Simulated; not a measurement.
## ZrSeS (1T monolayer (Janus)): G0W0 under other settings

A base run on ZrSeS (1T monolayer (Janus)), then changed inputs.

Main program and level: unnamed code; G0W0 on PBE, plane waves, PAW; PAW set soft_1.

## 1. Set-up

The cell holds 3 atoms: 1 Zr, 1 S and 1 Se. Cell: a = 3.748 Å, b = 3.748 Å, c = 29.200 Å, α = 90.0°, β = 90.0°, γ = 120.0°. Vacuum lies along c.

The structure was relaxed with PBE. The runs that relaxed it are not among those shown. The Coulomb interaction is cut off across the vacuum.

## 2. The base run: 6×6×1 mesh, 320 empty bands, screening to 54 eV, PAW set soft_1 files

Now the one-shot GW correction: screening in the RPA, then the self-energy of the levels asked for. This step takes PAW set soft_1 files.

File input.yaml:

```yaml
crystal:
  lattice:
    - [3.7477856942, 0.0, 0.0]
    - [-1.8738928471, 3.2456776191, 0.0]
    - [0.0, 0.0, 29.2]
  atoms:
    - { symbol: Zr, position: [0.0, 0.0, 0.504270718] }
    - { symbol: S, position: [0.3333333333, 0.6666666667, 0.551681759] }
    - { symbol: Se, position: [0.6666666667, 0.3333333333, 0.448318241] }
  periodic: [true, true, false]
kpoints:
  mp_grid: { grid: [6, 6, 1] }
hamiltonian:
  xc: pbe
  pseudopotentials: { kind: paw, paw: { folder: soft_1 } }
scf:
  occupations: { method: fixed }
gw:
  n_empty_bands: 320
  ecut_chi: 54.0
  qp_bands: [v2, c2]
  qp_kpoints: band_edges
  screening: { model: contour_deformation }
```

On the command line:

```bash
$ dft run input.yaml --threads 4 --pin off --max-ram 17510MiB --backend cpu --events-out ev --progress --plain --runs-dir out
```

Numbers of over 12 decimals in the logs are rounded to 6 here.

Output:

```text
Engine: dft, aarch64-unknown-linux-gnu
Pseudopotentials: kind: paw
Pseudopotential: Zr, paw, valence charge 12, recommended cutoff 420 eV (normal), soft_1/Zr.paw
Pseudopotential: S, paw, valence charge 6, recommended cutoff 420 eV (normal), soft_1/S.paw
Pseudopotential: Se, paw, valence charge 16, recommended cutoff 420 eV (normal), soft_1/Se.paw
Functional definition: PBE
  parameter kappa = 0.804
  parameter beta = 0.066725
  exchange = pbe_x(kappa = kappa, mu = beta*pi^2/3)
  correlation = pbe_c(beta = beta)
Crystal: 3 atoms, lattice volume = 355.192 Å³
Basis set: ecut = 420 eV, 6973 PW (Γ)
Bands: 21, of which v1, the nominal top of the filled ones, is band 17 counted from 1 (16 counted from 0)
Symmetry: 6 space group operations
Space group: P3m1 (ITA 156), of the structure as read, at distance tolerance 7.1e-5 Å
k-points: 7 of 36 (time reversal used)
Non-local potential: Zr, projectors of the file, l = 0: 3, l = 1: 2, l = 2: 2, l = 3: 1
Non-local potential: S, projectors of the file, l = 0: 2, l = 1: 2, l = 2: 1
Non-local potential: Se, projectors of the file, l = 0: 2, l = 1: 2, l = 2: 3, l = 3: 1
PAW form: soft (Blöchl's): semilocal exchange-correlation on the pseudo side does not see the compensation charge
PAW one-centre angular grid: Zr, 590 points (default); XC on 64 Gauss nodes
PAW one-centre angular grid: S, 110 points (default); XC on 64 Gauss nodes
PAW one-centre angular grid: Se, 590 points (default); XC on 64 Gauss nodes
Initial density: superposition of atomic densities (neutral atoms: chi_scale 0, normalization atom)
Initial wavefunctions: pseudopotential atomic-orbital guess
Functional: x = pbe(κ = 0.804, μ = 0.219515), c = pbe(β = 0.066725)
SCF iter   1: F=—  HF=-10560.060001 eV  |F-HF|=—  |Δ(HF+E_count)|=         —  Δρ=2.04e-2  dr2=2.41e0  ethr=3.10e-3  ⟨swp⟩=7.0  Hψ=823  notcnv=0  defer=13
preconditioner: auto → none  [insulator: Δε(μ)=1.456 eV  Ē_g=8.206 eV  n_scr=16 (ndim 8)  ℏωp=7.9 eV  f_vac=0.759  ε∞_Penn≈1.9]
SCF iter   2: F=—  HF=-10559.547688 eV  |F-HF|=—  |Δ(HF+E_count)|=   5.12e-1  Δρ=1.17e-2  dr2=1.01e0  ethr=3.10e-3  ⟨swp⟩=5.3  Hψ=433  notcnv=0  defer=14
SCF iter   3: F=—  HF=-10559.439816 eV  |F-HF|=—  |Δ(HF+E_count)|=   1.08e-1  Δρ=6.59e-3  dr2=3.79e-1  ethr=2.96e-3  ⟨swp⟩=4.4  Hψ=306  notcnv=0  defer=12
SCF iter   4: F=—  HF=-10559.382199 eV  |F-HF|=—  |Δ(HF+E_count)|=   5.76e-2  Δρ=3.32e-3  dr2=4.91e-2  ethr=1.12e-3  ⟨swp⟩=2.9  Hψ=229  notcnv=0  defer=14
SCF iter   5: F=—  HF=-10559.380180 eV  |F-HF|=—  |Δ(HF+E_count)|=   2.02e-3  Δρ=7.31e-4  dr2=2.89e-3  ethr=1.44e-4  ⟨swp⟩=3.9  Hψ=287  notcnv=0  defer=14
SCF iter   6: F=—  HF=-10559.380801 eV  |F-HF|=—  |Δ(HF+E_count)|=   6.21e-4  Δρ=4.50e-4  dr2=6.67e-3  ethr=8.49e-6  ⟨swp⟩=4.4  Hψ=301  notcnv=0  defer=14
[...]
E_hartree    = 26658.234782
  E_xc         = -329.138231
  E_vxc        = -356.272968  (∫ρ·V_xc dr)
  E_paw        = -5701.804747  (= ΣΔE_a)
  E_vpaw       = -291.261706  (= ΣTr[D̂ρ^β])
  E_aug_tail   = -0.000397  (compensation charges beyond the density's cutoff)
  E_ewald      = 22486.378948
  E_smearing   = -0.000000  (= −TS)
  E_closure    = -0.000000  (closes the sum)
  Σ components = -10559.380080   (vs F -10559.380080, Δ=0.00e0)
--- Band table (eV; the first three rows and the last of 7) ---
  k-point 0: bands = [... 13 lower, -8.7206, -6.9662, -5.8784, -5.8784, -4.6224, -4.6224, -3.8056, -1.1455]
  k-point 1: bands = [... 13 lower, -8.6010, -7.3964, -6.5519, -6.4862, -4.6143, -3.8892, -3.4081, -1.9623]
  k-point 2: bands = [... 13 lower, -8.5028, -8.4833, -6.9307, -6.8857, -4.9729, -3.2601, -2.9947, -1.3137]
  k-point 6: bands = [... 13 lower, -9.1497, -8.0211, -7.8174, -7.7503, -3.9254, -3.3940, -3.1122, -1.3283]
--- G₀W₀: contour deformation, 7 samples at zero and on the imaginary axis and 2 off it, 36 q-points, 320 empty bands' worth ---
  eigenvalues of the whole cell's RPA ε∞ on this k-mesh (on a slab, of 1 + 4πα/V) = 1.1626, 4.4167, 4.4167; static W/v taken at q = 0 is 0.445011
  bands read: the sum over 337 bands ends inside a degenerate multiplet in 1 slot, whose members it reads at an even weight; the widest, k=0: bands 337 to 338 (counted from 1) at 1/2 each
  gw.qp_kpoints: band_edges: 5 of 7 stored k-points solved, in 1 pass; an edge of the gap read off the rows below is read off those points alone
    valence top: of the k-points left out ik 4 came nearest to being solved in a further pass, in band 17 (counted from 1, as in the quasiparticle table): it holds the edge there only if its correction is more favourable than any solved in that band by at least 0.748 eV; those differ by 0.181 eV
    conduction bottom: of the k-points left out ik 5 came nearest to being solved in a further pass, in band 18 (counted from 1, as in the quasiparticle table): it holds the edge there only if its correction is more favourable than any solved in that band by at least 0.723 eV; those differ by 0.119 eV
    ik  band        ε_KS         Σx   Σc(E_QP)       V_xc       Z   E_QP_lin       E_QP  E_QP is
     0    16     -5.8784   -17.5682     1.6463   -15.6976  0.7012    -6.1052    -6.1027  root
     0    17     -5.8784   -17.5682     1.6463   -15.6976  0.7012    -6.1052    -6.1027  root
     0    18     -4.6224   -10.4340    -4.6801   -15.8887  0.6909    -3.8014    -3.8478  root
     0    19     -4.6224   -10.4340    -4.6801   -15.8887  0.6909    -3.8014    -3.8478  root
     1    16     -6.5519   -17.0394     2.1211   -14.5795  0.6875    -6.8976    -6.8905  root
     1    17     -6.4862   -16.9685     1.4643   -15.2828  0.6932    -6.7105    -6.7076  root
     1    18     -4.6143   -10.2472    -4.4330   -15.3961  0.6918    -3.8564    -3.8984  root
     1    19     -3.8892   -10.9638    -4.7218   -16.4309  0.6726    -3.0977    -3.1439  root
[...]
6    16     -7.8174   -17.4679     2.4604   -14.7131  0.6499    -8.1203    -8.1119  root
     6    17     -7.7503   -17.3695     2.7427   -14.2248  0.6616    -8.1642    -8.1523  root
     6    18     -3.9254    -9.9378    -5.2426   -15.9409  0.6775    -3.1147    -3.1648  root
     6    19     -3.3940   -10.7285    -5.0919   -16.5864  0.6630    -2.5781    -2.6279  root
[key lines of the parts left out:]
SCF converged after 11 iterations
Free energy (F): -10559.380080 eV
Fermi energy:    -5.878412 eV
```

The job ended after 2.3 min (4 threads of Arm Neoverse V1, shared host; peak memory 3.1 GiB; 8.5 min of CPU time).

Numbers from this step:

```yaml
bands_summed: 337
plane_waves_in_the_screening_matrix: 311
q_points_in_the_mesh: 36
g0w0_gap_on_the_mesh: 1.630 eV
k_of_the_valence_top: 0, 0, 0
k_of_the_conduction_bottom: 0, -0.5, 0
starting_gap_on_the_mesh: 0.7507 eV
z_at_the_valence_top: 0.7012
z_at_the_conduction_bottom: 0.6975
least_direct_g0w0_gap_on_the_computed_points: 2.255 eV
```

The gap on the mesh goes from 0.75 eV to 1.63 eV, a correction of +0.88 eV. Between the two edge states, bare exchange in place of the xc potential would open the gap by 6.51 eV, and correlation takes back 5.63 eV.

## 3. Variant: frequency model

input.yaml, as its differences from that of step 2:

```diff
@@ -22,2 +22,2 @@
   qp_kpoints: band_edges
-  screening: { model: contour_deformation }
+  screening: { model: godby_needs }
```

Output:

```text
[...]
Crystal: 3 atoms, lattice volume = 355.192 Å³
Basis set: ecut = 420 eV, 6973 PW (Γ)
Bands: 21, of which v1, the nominal top of the filled ones, is band 17 counted from 1 (16 counted from 0)
[... 1 set-up line as in the run before ...]
[...]
k-points: 7 of 36 (time reversal used)
[...]
SCF iter   1: F=—  HF=-10560.060001 eV  |F-HF|=—  |Δ(HF+E_count)|=         —  Δρ=2.04e-2  dr2=2.41e0  ethr=3.10e-3  ⟨swp⟩=7.0  Hψ=823  notcnv=0  defer=13
[...]
SCF iter  11: F=-10559.380080 eV  HF=-10559.380080 eV  |F-HF|=3.31e-9  |Δ(HF+E_count)|=   3.39e-8  Δρ=5.63e-7  dr2=4.21e-9  ethr=2.94e-10  ⟨swp⟩=11.4  Hψ=735  notcnv=0
SCF 1 converged in 11 iterations: F = -10559.380080 eV  dr2 = 4.21e-9
[...]
NSCF: frozen V_eff on 7 k-points
G₀W₀ screening: q 1/7
[... further progress lines ...]
SCF converged after 11 iterations
Free energy (F): -10559.380080 eV
[...]
Internal energy: -10559.380080 eV  (E = F + TS)
E sigma→0 (E₀):  -10559.380080 eV
Fermi energy:    -5.878412 eV
[...]
--- Band table (eV; the first three rows and the last of 7) ---
  k-point 0: bands = [... 13 lower, -8.7206, -6.9662, -5.8784, -5.8784, -4.6224, -4.6224, -3.8056, -1.1455]
  k-point 1: bands = [... 13 lower, -8.6010, -7.3964, -6.5519, -6.4862, -4.6143, -3.8892, -3.4081, -1.9623]
  k-point 2: bands = [... 13 lower, -8.5028, -8.4833, -6.9307, -6.8857, -4.9729, -3.2601, -2.9947, -1.3137]
  k-point 6: bands = [... 13 lower, -9.1497, -8.0211, -7.8174, -7.7503, -3.9254, -3.3940, -3.1122, -1.3283]
--- G₀W₀: ω_p = 29.7760 eV, 36 q-points, 320 empty bands' worth ---
[...]
GN-PPA: 1400002/3690553 pairs with Re ω̃² < 0 across q-mesh
[...]
0    16     -5.8784   -17.5682     1.6374   -15.6976  0.7686    -6.1121    -6.1116  root
     0    17     -5.8784   -17.5682     1.6374   -15.6976  0.7686    -6.1121    -6.1116  root
     0    18     -4.6224   -10.4340    -4.6013   -15.8887  0.7717    -3.7614    -3.7690  root
     0    19     -4.6224   -10.4340    -4.6013   -15.8887  0.7717    -3.7614    -3.7690  root
     1    16     -6.5519   -17.0394     2.0728   -14.5795  0.7657    -6.9406    -6.9390  root
     1    17     -6.4862   -16.9685     1.4228   -15.2828  0.7669    -6.7498    -6.7492  root
     1    18     -4.6143   -10.2472    -4.3580   -15.3961  0.7722    -3.8169    -3.8234  root
     1    19     -3.8892   -10.9638    -4.5838   -16.4309  0.7673    -2.9973    -3.0059  root
[...]
6    16     -7.8174   -17.4679     2.3290   -14.7131  0.7558    -8.2456    -8.2433  root
     6    17     -7.7503   -17.3695     2.6230   -14.2248  0.7578    -8.2753    -8.2719  root
     6    18     -3.9254    -9.9378    -5.1261   -15.9409  0.7695    -3.0393    -3.0484  root
     6    19     -3.3940   -10.7285    -4.9131   -16.5864  0.7652    -2.4390    -2.4491  root
```

Wall time 2 min (4 threads); peak memory 3.1 GiB.

The G0W0 gap on the mesh is 1.684 eV.

Against the base:

```tsv
setting	base	variant
frequency model	contour deformation	plasmon pole
```

```tsv
quantity	variant	base
starting gap on the mesh	0.751	0.751
G0W0 gap on the mesh	1.684	1.630
least direct G0W0 gap on the computed points	2.343	2.255
Z at the valence top	0.769	0.701
Z at the conduction bottom	0.773	0.698
```

## 4. Summary of results

```yaml
base: 1.63 eV, 2.3 min
frequency_model: 1.68 eV, 2 min
```

**Reading.** Frequency model: the gap moves by +0.05 eV. All runs here use a coarse mesh and modest cutoffs; they test settings and are not final values. The mesh in the plane is coarse for a sheet; gap and any exciton binding can still move on denser ones. The many-body steps are scalar-relativistic: spin-orbit coupling is not in them.

[Paths, hosts, dates, memory and timing lines, banners, echoed tables and standing remarks are left out of the program output.]

[Logs are printed without paths, hosts, clocks, repeated set-up lines and the standing remarks that a program may print on its own settings, such as how far it seeks lower states.]

[Runs of the session that timed out or met a known fault of the program may be left out.]

[Cells called generated may have been cut or substituted from an entry of the Crystallography Open Database or the Materials Project.]

[Hosts, paths, dates, database ids (printed as entryN), source tags and the programs' standing remarks are cut or masked in the printed files.]
